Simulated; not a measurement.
# LiCaCl3 (model cell, started as cubic perovskite with Ca in the octahedra): phonon inputs changed, part 2 of 2

Which inputs matter for the phonons of LiCaCl3 (model cell, started as cubic perovskite with Ca in the octahedra), and which break the run?

DFT PBEsol, scalar-relativistic, plane waves, PAW; PAW set soft_1.

So far, highest frequency on the path or at a solved wavevector (cm⁻¹): step 3 (response at finite wavevector) 361.

The structure was built from a prototype and need not be the compound's stable phase.

## 4. Test: Anderson mixing at beta 1.5

The change under test: Anderson mixing at beta 1.5. Strong mixing can keep the SCF from settling. Against the base run the input also has no typed dielectric and Born tensors, no q mesh and a cap on SCF iterations.

This step: DFT PBEsol, scalar-relativistic, plane waves, PAW.

input.yaml

```yaml
crystal:
  lattice:
    - [5.2669287819, 0.0, 0.0]
    - [0.0, 5.2669287819, 0.0]
    - [0.0, 0.0, 5.2669287819]
  atoms:
    - { symbol: Li, position: [0.0, 0.0, 0.0] }
    - { symbol: Ca, position: [0.5, 0.5, 0.5] }
    - { symbol: Cl, position: [0.5, 0.5, 0.0] }
    - { symbol: Cl, position: [0.5, 0.0, 0.5] }
    - { symbol: Cl, position: [0.0, 0.5, 0.5] }
kpoints:
  mp_grid: { grid: [4, 4, 4] }
hamiltonian:
  xc: pbesol
  pseudopotentials: { kind: paw, paw: { folder: soft_1 }, xc_functional: pbe }
scf:
  occupations: { method: fixed }
  max_iter: 50
  mixing: { algorithm: anderson, beta: 1.5, ndim: 1, preconditioner: none }
output:
  eigenvalues: true
phonons:
  method: dfpt
```

Started as:

```bash
dft run input.yaml --threads 4 --pin off --max-ram 16384MiB --backend cpu --events-out ev --progress --plain --runs-dir out
```

Numbers of over 12 decimals in the logs are rounded to 6 here.

Log:

```text
Error: invalid value for `scf.mixing.beta`: must be finite and in (0, 1]; got 1.5
```

It took 0.03 s on 4 threads of Arm Neoverse V1, shared host; peak memory 0.032 GiB.

The program refused the input before any cycle.

The program's message: “Error: invalid value for `scf.mixing.beta`: must be finite and in (0, 1]; got 1.5”

The fault put into the input: mixing far too strong.

## 5. Test: cold smearing 0.2 eV

The change under test: cold smearing 0.2 eV. Smearing changes how the states near the Fermi level or the gap screen a displacement. Against the base run the input also has no typed dielectric and Born tensors.

This step: DFT PBEsol, scalar-relativistic, plane waves, PAW; PAW set soft_1.

input.yaml, the sections that differ from step 4:

```yaml
scf:
  occupations: { method: cold, width: 0.2 }
phonons:
  method: dfpt
  qmesh: [2, 2, 2]
  temperatures: { t_max: 1000, t_step: 50 }
  qpath:
    path:
      - [[0.0, 0.0, 0.0], [0.0, 0.5, 0.0], [0.5, 0.5, 0.0], [0.0, 0.0, 0.0], [0.5, 0.5, 0.5], [0.0, 0.5, 0.0]]
      - [[0.5, 0.5, 0.5], [0.5, 0.5, 0.0]]
    npoints: 10
# crystal, kpoints, hamiltonian, output: as in step 4
```

Log:

```text
[...]
Crystal: 5 atoms, lattice volume = 146.107 Å³
Basis set: ecut = 420 eV, 2897 PW (Γ), exchange–correlation on 72×72×72 points (8 copies of the dense FFT grid, shifted against one another)
Bands: 22, of which v1, the nominal top of the filled ones, is band 17 counted from 1 (16 counted from 0)
Symmetry: 48 space group operations
k-points: 10 of 64
[...]
SCF iter   1: F=—  HF=-5191.870976 eV  |F-HF|=—  |Δ(HF+E_count)|=         —  Δρ=4.89e-2  dr2=8.80e0  ethr=3.10e-3  ⟨swp⟩=10.1  Hψ=1524  notcnv=0
[...]
SCF iter  12: F=-5188.482160 eV  HF=-5188.482160 eV  |F-HF|=3.64e-12  |Δ(HF+E_count)|=  4.37e-11  S|Δr|=    0.00e0  Δρ=2.46e-8  dr2=9.88e-13  ethr=1.00e-12  ⟨swp⟩=12.9  Hψ=1504  notcnv=0
SCF 1 converged in 12 iterations: F = -5188.482160 eV  dr2 = 9.88e-13
[...]
iter 1 solved again at ethr=7.85e-8 eV; its pass at ethr=3.10e-3 eV (dr2=2.67e-5 eV) is discarded
SCF iter   1: F=—  HF=-5188.482157 eV  |F-HF|=—  |Δ(HF+E_count)|=         —  Δρ=3.75e-7  dr2=2.33e-10  ethr=7.85e-8  ⟨swp⟩=4.5  Hψ=2158  notcnv=0
eigensolver tolerance schedule: the retry pair's looser diagonalisation over-reported the residual by 114360.84 of it (diagonalisation noise at an unbounded share of the residual, at the tolerance the schedule requests for it); recorded, not acted on — ethr = c·dr2/N_el stays at c = 1.0e-1
[...]
SCF iter   2: F=—  HF=-5188.482160 eV  |F-HF|=—  |Δ(HF+E_count)|=   3.15e-6  S|Δr|=    0.00e0  Δρ=2.25e-7  dr2=8.15e-11  ethr=1.00e-12  ⟨swp⟩=4.0  Hψ=617  notcnv=0
[...]
SCF iter   5: F=-5188.482160 eV  HF=-5188.482160 eV  |F-HF|=0.00e0  |Δ(HF+E_count)|=  1.82e-12  S|Δr|=    0.00e0  Δρ=2.75e-8  dr2=1.24e-12  ethr=1.00e-12  ⟨swp⟩=4.0  Hψ=533  notcnv=0
SCF 2 converged in 5 iterations: F = -5188.482160 eV  dr2 = 1.24e-12
k-points: 18 of 64 (irreducible under 8 space group operations, time reversal used)
[...]
SCF iter   3: F=-5188.482160 eV  HF=-5188.482160 eV  |F-HF|=3.64e-12  |Δ(HF+E_count)|=  3.64e-12  Δρ=9.34e-8  dr2=7.72e-12  ethr=1.00e-12  ⟨swp⟩=1.0  Hψ=846  notcnv=0
SCF 3 converged in 3 iterations: F = -5188.482160 eV  dr2 = 7.72e-12
[...]
SCF converged after 12 iterations
Stability not checked: this state was not tested for a lower state beside it, because cold or Methfessel-Paxton smearing, or corrected tetrahedra, fill the levels in a way that the test cannot read (fill_not_monotonic; see scf.lower_state_search)
Free energy (F): -5188.482160 eV
[...]
Internal energy: -5188.482160 eV  (E = F + TS)
E sigma→0 (E₀):  -5188.482160 eV
Fermi energy:    2.582300 eV
Step filling:    the computed levels leave a gap of 3.7377 eV = 18.7 smearing widths at the electron count; against every level under it full and every level over it empty, smearing changes F+E_penalty+E_count by -1.16e-40 meV and its σ→0 estimate by -4.19e-38 meV
[...]
--- Band table (eV; the first three rows and the last of 10) ---
  k-point 0: bands = [... 13 lower, -0.0198, 0.2452, 0.2452, 0.2452, 4.2989, 6.1993, 6.1993, 6.1993, ... 1 higher]
  k-point 1: bands = [... 13 lower, -0.1766, -0.0913, 0.1843, 0.1843, 4.8425, 6.2515, 6.6854, 6.6854, ... 1 higher]
  k-point 2: bands = [... 13 lower, -0.4351, -0.1600, 0.1688, 0.1688, 5.8938, 6.1255, 6.3063, 7.1887, ... 1 higher]
  k-point 9: bands = [... 13 lower, -0.9588, 0.5612, 0.5612, 0.5612, 5.2637, 8.2524, 8.2524, 8.2524, ... 1 higher]
[...]
ASR residual: 1.215e-4 → 0.000e0 eV/Å²; symmetrization residual: 4.470e-7 eV/Å²
  ASR residual per site (eV/Å²): 3.59e-5 1.22e-4 8.50e-5 8.50e-5 8.50e-5
[...]
Unit cell's response to a homogeneous field, on a k mesh of 4×4×4: 1 representative field direction (Σ response iterations 9)
  ε∞ (high-frequency dielectric tensor):
        2.634765    -0.000000     0.000000
       -0.000000     2.634765     0.000000
        0.000000     0.000000     2.634765
  ε⁰ (static dielectric tensor): not given — the deck does not say what the cell's rigid motions are, and on a molecule in a box or a wire the rigid rotations would enter the sum over the modes at Γ. For a crystal or a slab, whose only rigid motions are the translations, set phonons.rigid_motions: translations.
  Born effective charges Z* (e; rows j = field, columns β = displacement):
    site 0:
         1.34825    0.00000    0.00000
        -0.00000    1.34825    0.00000
        -0.00000    0.00000    1.34825
    site 1:
         2.37502   -0.00000    0.00000
         0.00000    2.37502    0.00000
         0.00000    0.00000    2.37502
    site 2:
        -0.87659    0.00000   -0.00000
         0.00000   -0.87659    0.00000
         0.00000    0.00000   -1.97010
    site 3:
        -0.87659   -0.00000    0.00000
        -0.00000   -1.97010    0.00000
         0.00000    0.00000   -0.87659
    site 4:
        -1.97010    0.00000    0.00000
         0.00000   -0.87659    0.00000
        -0.00000    0.00000   -0.87659
  Z* charge neutrality: 3.229e-5 e pre-enforcement
  k-mesh period / interband length: 21.1 Å / 1.35 Å = 15.60 at k = (0.0000, 0.0000, 0.0000), direct gap 4.054 eV — 14 or more, which is no proof of convergence
  optical modes at Γ without the LO–TO term, one row a degenerate level:
      ω (cm⁻¹)  modes    IR ((D/Å)²/amu)
       -180.68      3            21.9007
        -42.12      3             0.0000
        105.76      3             0.5921
        301.03      3            15.9553
  optical modes at Γ + LO–TO along q̂ = [1.0000, 0.0000, 0.0000]:
      ω (cm⁻¹)  modes    IR ((D/Å)²/amu)
       -180.68      2            14.6005
        -59.13      1             3.2230
        -42.12      3             0.0000
        105.76      2             0.3947
        115.60      1             0.7084
        301.03      2            10.6369
        360.97      1             8.8847
  optical modes at Γ + LO–TO along q̂ = [0.0000, 1.0000, 0.0000]:
      ω (cm⁻¹)  modes    IR ((D/Å)²/amu)
       -180.68      2            14.6005
        -59.13      1             3.2230
        -42.12      3             0.0000
        105.76      2             0.3947
        115.60      1             0.7084
        301.03      2            10.6369
        360.97      1             8.8847
  optical modes at Γ + LO–TO along q̂ = [0.0000, 0.0000, 1.0000]:
      ω (cm⁻¹)  modes    IR ((D/Å)²/amu)
       -180.68      2            14.6005
        -59.13      1             3.2230
        -42.12      3             0.0000
        105.76      2             0.3947
        115.60      1             0.7084
        301.03      2            10.6369
        360.97      1             8.8847
--- Phonons (arbitrary-q DFPT): 4 irreducible q on the 2×2×2 mesh ---
[...]
interpolated dispersion: 63 rows × 15 modes
[...]
```

The job ended after 58 s (4 threads; peak memory 0.65 GiB; 3.7 min of CPU time).

This step gave:

- sum-rule residual before enforcement: 1.22e-4 eV/Å²
- miss of the charge sum rule: 3.23e-5 e
- highest frequency on the path or at a solved wavevector: 361 cm⁻¹
- mean high-frequency dielectric constant: 2.635
- largest Born charge (third of the trace): 2.375 e
- top of the zone-centre spectrum with the field: 361.0 cm⁻¹

Frequencies (cm⁻¹) solved at each irreducible wavevector; negative means imaginary. Frequencies by wavevector, by row:

| q in reciprocal lattice units | star | mode 1 | mode 2 | mode 3 | mode 4 | mode 13 | mode 14 | mode 15 |
| --- | --- | --- | --- | --- | --- | --- | --- | --- |
| 0 0 0 | 1 | -180.7 | -180.7 | -180.7 | -42.1 | 301 | 301 | 301 |
| 0 0 -0.5 | 3 | -171.2 | -171.2 | -43.3 | -43.3 | 286.3 | 300.7 | 300.7 |
| 0 -0.5 -0.5 | 3 | -160.5 | -160.5 | -157.9 | -86.3 | 254.6 | 286.5 | 300.4 |
| -0.5 -0.5 -0.5 | 1 | -178.3 | -178.3 | -178.3 | -86.5 | 244.6 | 244.6 | 294.8 |

Without the LO-TO term. Patterns of degenerate modes are one choice out of their space. Modes at Γ, with each element's share of the kinetic energy (negative means imaginary):

```
mode  frequency (cm⁻¹)  symmetry  Li %  Ca %  Cl %
   1            -180.7       T1u    89     0    11
   2            -180.7       T1u    89     0    11
   3            -180.7       T1u    89     0    11
   4             -42.1       T2u     0     0   100
   5             -42.1       T2u     0     0   100
   6             -42.1       T2u     0     0   100
   7               0.0  acoustic     5    26    69
   8               0.0  acoustic     5    26    69
   9               0.0  acoustic     5    26    69
  10             105.8       T1u     7    35    58
  11             105.8       T1u     7    35    58
  12             105.8       T1u     7    35    58
  13             301.0       T1u     0    38    62
  14             301.0       T1u     0    38    62
  15             301.0       T1u     0    38    62
```

With cold smearing 0.2 eV the modes on the same q mesh, paired by rank, move by less than 0.1 cm⁻¹. The gap is many times the width, so the smearing changes the occupations by next to nothing.

## 6. Results

- highest optical mode at the zone centre (no LO-TO term), base: 301 cm⁻¹
- lowest optical zone-centre mode, base: -181 cm⁻¹
- highest optical mode at the zone centre (no LO-TO term), cold smearing 0.2 eV: 301 cm⁻¹
- lowest optical zone-centre mode, cold smearing 0.2 eV: -181 cm⁻¹

In words: With Anderson mixing at beta 1.5 the run was refused at the start: mixing far too strong. With cold smearing 0.2 eV the modes on the same q mesh, paired by rank, move by less than 0.1 cm⁻¹. The gap is many times the width, so the smearing changes the occupations by next to nothing. The base run itself has imaginary modes: it ran to its end, but the structure is not a minimum. The PAW files were made for PBE and serve the other functionals too. The starting cell was built on a prototype and not taken from a measurement, so the phase need not exist. These are harmonic frequencies at zero temperature: anharmonic shifts, linewidths and thermal expansion are left out.

[Logs are printed without paths, hosts, clocks, repeated set-up lines and the standing remarks that a program may print on its own settings, such as how far it seeks lower states.]

[Hosts, paths, dates, database ids (printed as entryN), source tags and the programs' standing remarks are cut or masked in the printed files.]
